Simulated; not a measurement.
# Quasiparticle gap of WSSe/WSSe (multilayer of trigonal-prismatic sheets), part 2 of 3

Wanted: the fundamental gap of WSSe/WSSe (multilayer of trigonal-prismatic sheets) with a many-body correction, and what it costs.

LDA, then G0W0 on it, plane waves, PAW. Known limits of the many-body steps: not at the basis limit; coarse mesh for a sheet; no spin-orbit coupling.

So far: Starting point; Relaxation.

## 3. The LDA band structure

Level of this step: DFT, LDA, plane waves, PAW; PAW set soft_1.

The cheap functional maps the bands first; the places of the edges decide which points the dearer methods must see.

The cell differs from the one that the last finished run ended in (c 46.300 → 42.100 Å).

The input, input.yaml:

```yaml
crystal:
  lattice:
    - [3.1864579694, 0.0, 0.0]
    - [-1.5932289847, 2.7595535496, 0.0]
    - [0.0, 0.0, 42.1]
  atoms:
    - { symbol: W, position: [0.3333333333, 0.6666666667, 0.4279792488] }
    - { symbol: S, position: [0.6666666667, 0.3333333333, 0.4643097238] }
    - { symbol: Se, position: [0.6666666667, 0.3333333333, 0.3876517876] }
    - { symbol: W, position: [0.6666666667, 0.3333333333, 0.576093483] }
    - { symbol: S, position: [0.3333333333, 0.6666666667, 0.6123482124] }
    - { symbol: Se, position: [0.3333333333, 0.6666666667, 0.535689296] }
  periodic: [true, true, false]
kpoints:
  mp_grid: { grid: [9, 9, 1] }
  band_path:
    path:
      - [0, 0, 0]
      - [0.5, 0, 0]
      - [0.3333333333333, 0.3333333333333, 0]
      - [0, 0, 0]
    npoints: 10
hamiltonian:
  xc: lda
  pseudopotentials: { kind: paw, paw: { folder: soft_1 }, xc_functional: pbe }
scf:
  occupations: { method: fermi_dirac, width: 0.02 }
  n_extra_bands: 6
output:
  eigenvalues: true
  forces: true
  stress: true
  write_density: true
  write_potential: true
  elf: true
  volumetric_format: npy
```

Run with:

```bash
$ dft run input.yaml --threads 3 --pin off --max-ram 92160MiB --backend cuda --events-out ev --progress --plain --runs-dir out --devices 1 --max-vram 13GiB
```

Numbers of over 12 decimals in the logs are rounded to 6 here.

The program printed:

```text
[...]
GPUs: using 1 of 1 available (devices: 1).
[...]
GPU FFT provider: cuFFT
GPU libraries: cuBLAS 13.8.2, cuFFT 12.4.0, cuSOLVER 12.3.4
Crystal: 6 atoms, lattice volume = 370.194 Å³
Basis set: ecut = 420 eV, 7281 PW (Γ)
Bands: 42, of which v1, the nominal top of the filled ones, is band 36 counted from 1 (35 counted from 0)
Symmetry: 6 space group operations
[...]
k-points: 12 of 81 (time reversal used)
[...]
GPU buffer pool allocated for 165888 grid points (all kernels)
[...]
SCF iter   1: F=—  HF=-32772.269064 eV  |F-HF|=—  |Δ(HF+E_count)|=         —  Δρ=2.13e-2  dr2=3.02e0  ethr=3.10e-3  ⟨swp⟩=14.7  Hψ=3297  notcnv=0
[...]
SCF iter  12: F=-32771.400274 eV  HF=-32771.400274 eV  |F-HF|=2.69e-8  |Δ(HF+E_count)|=   6.74e-9  Δρ=1.77e-6  dr2=4.45e-8  ethr=1.22e-10  ⟨swp⟩=14.3  Hψ=5146  notcnv=0
SCF 1 converged in 12 iterations: F = -32771.400274 eV  dr2 = 4.45e-8
[...]
NSCF: frozen V_eff on 31 k-points
WARN: The output density's exchange-correlation potential varies sharply where the density is thin. Do not read a vacuum level from v_tot or v_xc, or from such a field of the output density. On a cell that repeats whose density bears no net charge and no dipole along the vacuum's axis use v_es (v_loc + v_h of the components); under efield.dipole_correction with no amplitude use v_es + v_field, which holds any externa [...]
SCF converged after 12 iterations
Free energy (F): -32771.400274 eV
[...]
Internal energy: -32771.400274 eV  (E = F + TS)
E sigma→0 (E₀):  -32771.400274 eV
Fermi energy:    -4.712074 eV
[...]
--- Forces (eV/Å), atoms counted from 1 ---
  atom   1  W      0.00000000     0.00000000    -0.00066138
  atom   2  S      0.00000000    -0.00000000     0.00089555
  atom   3  Se    -0.00000000    -0.00000000    -0.00005043
  atom   4  W     -0.00000000    -0.00000000    -0.00071425
  atom   5  S     -0.00000000    -0.00000000     0.00072574
  atom   6  Se     0.00000000     0.00000000    -0.00030803
  max |Σ_I F_I| component: 1.13e-4 eV/Å
--- 2D stress c σ (N/m, compression-positive) ---
       -0.005790       0.000000       0.000000
        0.000000      -0.005790       0.000000
        0.000000       0.000000       0.000000
  P = ½ c Tr σ = -0.0058 N/m
--- Band table (eV; the first three rows and the last of 12) ---
  k-point 0: bands = [... 32 lower, -6.5852, -6.5852, -5.9527, -5.2509, -2.9028, -2.9028, -2.5997, -2.5997, ... 2 higher]
  k-point 1: bands = [... 32 lower, -6.8500, -6.6955, -5.9605, -5.4788, -3.2869, -3.0351, -2.8986, -2.5864, ... 2 higher]
  k-point 2: bands = [... 32 lower, -7.0094, -6.9799, -6.5744, -6.0574, -3.8940, -3.2732, -3.2398, -2.6699, ... 2 higher]
  k-point 11: bands = [... 32 lower, -8.2185, -7.7004, -5.9971, -5.3879, -4.1004, -3.4914, -3.0777, -2.1641, ... 2 higher]
```

The job ended after 7.5 s (1 × NVIDIA H100 80GB HBM3 (shared by 6 runs) with 3 threads of AMD EPYC 7R13 (Zen 3), shared host; peak memory 1.1 GiB; 13 s of CPU time).

In the SCF lines HF is the Harris–Foulkes energy and dr2 the Hartree energy of the density residual, in eV; the loop may stop once dr2 is under the threshold and the program's other checks hold. Hψ counts applications of the Hamiltonian.

Numbers from this step:

```yaml
filled_bands: 36
gap: 1.039 eV
valence_top_at: Γ
conduction_bottom_at: k = (0.167, 0.167, 0.000)
least_direct_gap: 1.287 eV
cell_height: 42.1 Å
thickness_between_outer_atoms: 9.460 Å
ionisation_potential_top_face: 5.906 eV
electron_affinity_top_face: 4.867 eV
```

The gap is indirect, with the least direct gap 0.25 eV higher.

Electronic bands along the path, in eV, zero at the top of the highest nominally filled band:

| point | band 33 | band 34 | band 35 | band 36 | band 37 | band 38 | band 39 | band 40 |
| --- | --- | --- | --- | --- | --- | --- | --- | --- |
| Γ | -1.33 | -1.33 | -0.70 | 0.00 | 2.35 | 2.35 | 2.65 | 2.65 |
| halfway | -1.85 | -1.67 | -1.51 | -0.97 | 1.34 | 1.91 | 2.03 | 2.54 |
| M | -1.67 | -1.63 | -1.03 | -1.00 | 2.12 | 2.37 | 2.73 | 3.03 |
| halfway | -2.76 | -2.27 | -1.10 | -0.48 | 1.79 | 2.38 | 2.70 | 2.81 |
| K | -2.97 | -2.45 | -0.75 | -0.14 | 1.15 | 1.76 | 2.17 | 3.09 |
| halfway | -2.09 | -1.50 | -1.44 | -0.82 | 1.04 | 1.72 | 1.98 | 2.40 |
| Γ | -1.33 | -1.33 | -0.70 | 0.00 | 2.35 | 2.35 | 2.65 | 2.65 |

ELF in the ca plane at fractional y = 0.333, with atoms of S and Se and W within 0.2 Å of it. It is the smooth field of the valence electrons, not physical close to the nuclei.

Values, 5 rows by 16 columns, each cell a mean:
```
0.00 0.00 0.00 0.00 0.03 0.41 0.80 0.67 0.44 0.45 0.72 0.67 0.14 0.41 0.39 0.50
0.00 0.00 0.00 0.00 0.07 0.60 0.83 0.30 0.45 0.48 0.24 0.82 0.08 0.18 0.48 0.47
0.00 0.00 0.00 0.00 0.03 0.42 0.80 0.65 0.44 0.45 0.70 0.67 0.15 0.41 0.40 0.50
0.00 0.00 0.00 0.00 0.00 0.07 0.31 0.44 0.27 0.27 0.42 0.19 0.41 0.68 0.43 0.32
0.00 0.00 0.00 0.00 0.00 0.06 0.29 0.43 0.26 0.26 0.41 0.17 0.42 0.69 0.44 0.31
```
Columns run along c (16.0 Å, from fractional 0.22 to 0.60 of the cell), rows up along a (3.2 Å). Atoms in or near the plane, at fractional coordinates: S at (0.46, 0.67), Se at (0.39, 0.67), W at (0.58, 0.67).

Electrostatic potential energy in the ca plane at fractional y = 0.333, with atoms of S and Se and W within 0.2 Å of it. With pseudopotentials it is smooth inside the atoms' cores, unlike the true potential.

Ten even steps from '0' (-49 eV) to '9' (-1 eV), each cell a mean:
```
99999999999997555788887546899999988632368999
99999999999985686578884000599999997200037999
99999999999985898578983020489999996100027999
99999999999986686578885001699999997300037999
99999999999998656787787656899999888643478899
99999999999999988876568899999998778888888789
99999999999999999875468999999987668899988779
99999999999999888876678889999998778877888889
```
Columns run along c (16.0 Å, from fractional 0.26 to 0.64 of the cell; values clipped at the 3rd and 97th percentile), rows up along a (3.2 Å). Atoms in or near the plane, at fractional coordinates: S at (0.46, 0.67), Se at (0.39, 0.67), W at (0.58, 0.67).

## 4. One-shot GW

Now the one-shot GW correction: screening in the RPA, then the self-energy of the levels asked for. This step takes PAW set soft_1 files.

This step: G0W0 on LDA, plane waves, PAW; PAW set soft_1.

input.yaml, the sections that differ from step 3:

```yaml
kpoints:
  mp_grid: { grid: [9, 9, 1] }
scf:
  occupations: { method: fixed }
  convergence: { dr2_threshold: 1.0e-10 }
gw:
  n_empty_bands: 492
  ecut_chi: 70.0
  qp_bands: [v2, c2]
  qp_kpoints: band_edges
  screening: { model: contour_deformation }
# crystal, hamiltonian: as in step 3
# output: removed
```

The program printed:

```text
GPUs: using 1 of 1 available (devices: 1).
[...]
GPU FFT provider: cuFFT
GPU libraries: cuBLAS 13.8.2, cuFFT 12.4.0, cuSOLVER 12.3.4
Crystal: 6 atoms, lattice volume = 370.194 Å³
Basis set: ecut = 420 eV, 7281 PW (Γ)
Bands: 44, of which v1, the nominal top of the filled ones, is band 36 counted from 1 (35 counted from 0)
Symmetry: 6 space group operations
[...]
k-points: 12 of 81 (time reversal used)
[...]
GPU buffer pool allocated for 165888 grid points (all kernels)
[...]
SCF iter   1: F=—  HF=-32772.266808 eV  |F-HF|=—  |Δ(HF+E_count)|=         —  Δρ=2.13e-2  dr2=3.01e0  ethr=3.10e-3  ⟨swp⟩=7.1  Hψ=2648  notcnv=0  defer=64
[...]
SCF iter  18: F=-32771.400274 eV  HF=-32771.400274 eV  |F-HF|=3.64e-11  |Δ(HF+E_count)|=  1.31e-10  Δρ=4.07e-8  dr2=1.97e-11  ethr=1.00e-12  ⟨swp⟩=18.7  Hψ=2702  notcnv=0
SCF 1 converged in 18 iterations: F = -32771.400274 eV  dr2 = 1.97e-11
[...]
the band table was solved once the SCF had ended and its energy, with any forces and stress, was formed, with the checks that follow a solve (3035 applications of the Hamiltonian). They found nothing against the state; the energy, forces and stress were not computed again (output.eigenvalues in the input reference)
[...]
G₀W₀ screening: q 1/12
[... further progress lines ...]
[...]
SCF converged after 18 iterations
Free energy (F): -32771.400274 eV
[...]
Internal energy: -32771.400274 eV  (E = F + TS)
E sigma→0 (E₀):  -32771.400274 eV
Fermi energy:    -5.250675 eV
[...]
--- Band table (eV; the first three rows and the last of 12) ---
  k-point 0: bands = [... 32 lower, -6.5849, -6.5849, -5.9524, -5.2507, -2.9025, -2.9025, -2.5993 (-2.5993°), -2.5993 (-2.5993°), ... 4 higher]
  k-point 1: bands = [... 32 lower, -6.8498, -6.6952, -5.9602, -5.4786, -3.2866, -3.0348, -2.8983, -2.5861, ... 4 higher]
  k-point 2: bands = [... 32 lower, -7.0091, -6.9796, -6.5741, -6.0572, -3.8936, -3.2729, -3.2395, -2.6696, ... 4 higher]
  k-point 11: bands = [... 32 lower, -8.2182, -7.7002, -5.9967, -5.3876, -4.1001, -3.4912, -3.0774, -2.1639, ... 4 higher]
  ° read free of the cell's end (the report's vacuum.weakly_bound_levels)
--- G₀W₀: contour deformation, 7 samples at zero and on the imaginary axis and 2 off it, 81 q-points, 492 empty bands' worth ---
  eigenvalues of the whole cell's RPA ε∞ on this k-mesh (on a slab, of 1 + 4πα/V) = 1.2507, 5.0604, 5.0604; static W/v taken at q = 0 is 0.369260
  bands read: the sum over 528 bands ends inside a degenerate multiplet in 1 slot, whose members it reads at an even weight; the widest, k=0: bands 528 to 529 (counted from 1) at 1/2 each
  gw.qp_kpoints: band_edges: 11 of 12 stored k-points solved, in 1 pass; an edge of the gap read off the rows below is read off those points alone
    valence top: of the k-points left out ik 8 came nearest to being solved in a further pass, in band 36 (counted from 1, as in the quasiparticle table): it holds the edge there only if its correction is more favourable than any solved in that band by at least 0.547 eV; those differ by 0.238 eV
    conduction bottom: of the k-points left out ik 8 came nearest to being solved in a further pass, in band 37 (counted from 1, as in the quasiparticle table): it holds the edge there only if its correction is more favourable than any solved in that band by at least 0.841 eV; those differ by 0.188 eV
    ik  band        ε_KS         Σx   Σc(E_QP)       V_xc       Z   E_QP_lin       E_QP  E_QP is
     0    35     -5.9524   -18.1979     1.1257   -17.1044  0.7457    -5.9201    -5.9201  root
     0    36     -5.2507   -18.9253     0.7038   -18.3711  0.7493    -5.1014    -5.1011  root
     0    37     -2.9025   -13.8675    -3.9806   -18.6677  0.7456    -2.0656    -2.0830  root
     0    38     -2.9025   -13.8675    -3.9806   -18.6677  0.7456    -2.0656    -2.0830  root
     1    35     -5.9602   -18.5981     1.2792   -17.3411  0.7479    -5.9380    -5.9380  root
     1    36     -5.4786   -18.9265     0.8548   -18.2052  0.7465    -5.3454    -5.3451  root
     1    37     -3.2866   -13.3199    -3.7199   -17.8298  0.7519    -2.4800    -2.4966  root
     1    38     -3.0348   -13.8925    -4.0155   -18.7339  0.7486    -2.1919    -2.2088  root
     2    35     -6.5741   -18.8187     1.4255   -17.4291  0.7445    -6.5382    -6.5382  root
     2    36     -6.0572   -18.8922     1.2556   -17.7161  0.7385    -5.9778    -5.9776  root
     2    37     -3.8936   -13.0691    -3.6069   -17.4191  0.7566    -3.1387    -3.1507  root
     2    38     -3.2729   -14.4554    -3.7935   -19.0381  0.7423    -2.4667    -2.4837  root
     3    35     -6.5743   -19.3717     1.8118   -17.5560  0.7466    -6.5781    -6.5781  root
     3    36     -6.5526   -18.5835     1.4815   -17.1405  0.7336    -6.5142    -6.5141  root
     3    37     -3.6601   -13.5383    -3.8899   -18.1970  0.7498    -2.8768    -2.8913  root
     3    38     -3.3844   -15.3949    -4.0459   -20.2918  0.7398    -2.5136    -2.5334  root
     4    35     -6.3634   -18.1212     1.4907   -16.5912  0.7433    -6.4028    -6.4028  root
     4    36     -6.2852   -18.8481     1.8211   -16.9721  0.7526    -6.3402    -6.3401  root
     4    37     -3.1807   -16.5162    -4.4270   -21.8592  0.7318    -2.2390    -2.2647  root
     4    38     -3.0452   -14.0853    -4.3389   -19.2236  0.7361    -2.2257    -2.2459  root
     5    35     -6.2530   -18.9131     1.4330   -17.5023  0.7494    -6.2308    -6.2308  root
     5    36     -5.8221   -18.9956     1.1879   -17.8934  0.7408    -5.7366    -5.7364  root
     5    37     -3.8532   -13.1702    -3.5426   -17.4648  0.7566    -3.0890    -3.1012  root
     5    38     -3.3421   -13.7167    -3.8631   -18.4120  0.7569    -2.4945    -2.5099  root
     6    35     -6.7239   -19.2607     1.5028   -17.8118  0.7432    -6.6702    -6.6701  root
     6    36     -6.1320   -19.3076     1.3871   -18.0010  0.7398    -6.0516    -6.0515  root
     6    37     -4.1221   -13.2963    -3.5165   -17.5477  0.7573    -3.3764    -3.3873  root
     6    38     -3.4354   -13.6541    -3.7307   -18.1695  0.7550    -2.6372    -2.6508  root
     7    35     -6.6391   -18.8975     1.3068   -17.6539  0.7469    -6.5760    -6.5759  root
     7    36     -6.0315   -18.8609     1.2936   -17.6316  0.7456    -5.9673    -5.9672  root
     7    37     -3.6813   -14.0596    -3.8393   -18.6778  0.7496    -2.8879    -2.9023  root
     7    38     -3.0215   -14.4132    -4.0196   -19.2466  0.7451    -2.1906    -2.2077  root
     9    35     -6.6318   -19.1494     1.1900   -18.0752  0.7435    -6.5161    -6.5159  root
     9    36     -6.0326   -19.0881     1.1575   -18.0518  0.7423    -5.9117    -5.9114  root
     9    37     -3.9791   -13.4857    -3.5502   -17.7637  0.7563    -3.2403    -3.2513  root
     9    38     -3.3098   -13.5437    -3.7740   -18.0932  0.7552    -2.5206    -2.5344  root
    10    35     -6.3239   -18.6004     0.8068   -17.9307  0.7480    -6.1872    -6.1869  root
    10    36     -5.7114   -18.6009     0.7856   -17.9591  0.7479    -5.5678    -5.5675  root
    10    37     -3.6713   -15.4613    -3.8111   -20.0920  0.7440    -2.8353    -2.8517  root
    10    38     -3.1097   -14.7920    -3.8505   -19.4541  0.7473    -2.2823    -2.2981  root
    11    35     -5.9967   -18.5786     0.4978   -18.2555  0.7505    -5.8225    -5.8221  root
    11    36     -5.3876   -18.5652     0.4714   -18.2769  0.7507    -5.2049    -5.2045  root
    11    37     -4.1001   -15.7714    -3.6162   -20.2311  0.7491    -3.2418    -3.2566  root
    11    38     -3.4912   -15.7644    -3.6199   -20.2332  0.7484    -2.6275    -2.6423  root
```

It took 76 s on 1 × NVIDIA H100 80GB HBM3 (shared by 6 runs) with 3 threads; peak memory 2.6 GiB; 2.2 min of CPU time.

This step gave:

- bands summed: 528
- plane waves in the screening matrix: 489
- q-points in the mesh: 81
- G0W0 gap on the mesh: 1.714 eV
- k of the valence top: 0, 0, 0
- k of the conduction bottom: 0.1111, 0.2222, 0
- starting gap on the mesh: 1.129 eV
- Z at the valence top: 0.7493
- Z at the conduction bottom: 0.7573
- least direct G0W0 gap on the computed points: 1.948 eV

The gap on the mesh goes from 1.13 eV to 1.71 eV, a correction of +0.59 eV. Between the two edge states, bare exchange in place of the xc potential would open the gap by 4.81 eV, and correlation takes back 4.22 eV. The start differs from the 1.04 eV found before because this mesh misses an edge.

Limits: finite bands, cutoff and mesh; coarse mesh for a sheet; no spin-orbit coupling. v1 is the top filled band, c1 the lowest empty one. The levels before and after the correction (eV, zero at the valence-band top of each column):

|  | conduction bottom | valence top |
| --- | --- | --- |
| Kohn-Sham | 1.13 | 0.00 |
| G0W0 | 1.71 | 0.00 |

|  | level | occupation | energy (eV) |
| --- | --- | --- | --- |
| Kohn-Sham | Γ v2 | 2 | -0.702 |
| Kohn-Sham | Γ v1 | 2 | 0.000 |
| Kohn-Sham | Γ c1-c2 | 0 | 2.348 |
| Kohn-Sham | (0.111 0.222 0) v2 | 2 | -1.473 |
| Kohn-Sham | (0.111 0.222 0) v1 | 2 | -0.881 |
| Kohn-Sham | (0.111 0.222 0) c1 | 0 | 1.129 |
| Kohn-Sham | (0.111 0.222 0) c2 | 0 | 1.815 |
| G0W0 | Γ v2 | 2 | -0.819 |
| G0W0 | Γ v1 | 2 | 0.000 |
| G0W0 | Γ c1-c2 | 0 | 3.018 |
| G0W0 | (0.111 0.222 0) v2 | 2 | -1.569 |
| G0W0 | (0.111 0.222 0) v1 | 2 | -0.950 |
| G0W0 | (0.111 0.222 0) c1 | 0 | 1.714 |
| G0W0 | (0.111 0.222 0) c2 | 0 | 2.450 |

The parts of the quasiparticle energy at the two band edges (eV; QP = start + Σx + Σc − Vxc):

| run | edge | start | Σx | Σc | Vxc | Z | QP |
| --- | --- | --- | --- | --- | --- | --- | --- |
| G0W0 | valence top | -5.25 | -18.93 | 0.70 | -18.37 | 0.75 | -5.10 |
| G0W0 | conduction bottom | -4.12 | -13.30 | -3.52 | -17.55 | 0.76 | -3.39 |

The mesh misses an edge: the LDA gap is 1.13 eV on it and 1.04 eV over path and its own mesh together. Taking the shift of +0.59 eV as rigid gives 1.62 eV for the zone.

[end of part 2 of 3]

[Paths, hosts, dates, memory and timing lines, banners, echoed tables and standing remarks are left out of the program output.]

[Logs are printed without paths, hosts, clocks, repeated set-up lines and the standing remarks that a program may print on its own settings, such as how far it seeks lower states.]

[Runs of the session that timed out or met a known fault of the program may be left out.]

[Cells called generated may have been cut or substituted from an entry of the Crystallography Open Database or the Materials Project.]

[Hosts, paths, dates, database ids (printed as entryN), source tags and the programs' standing remarks are cut or masked in the printed files.]
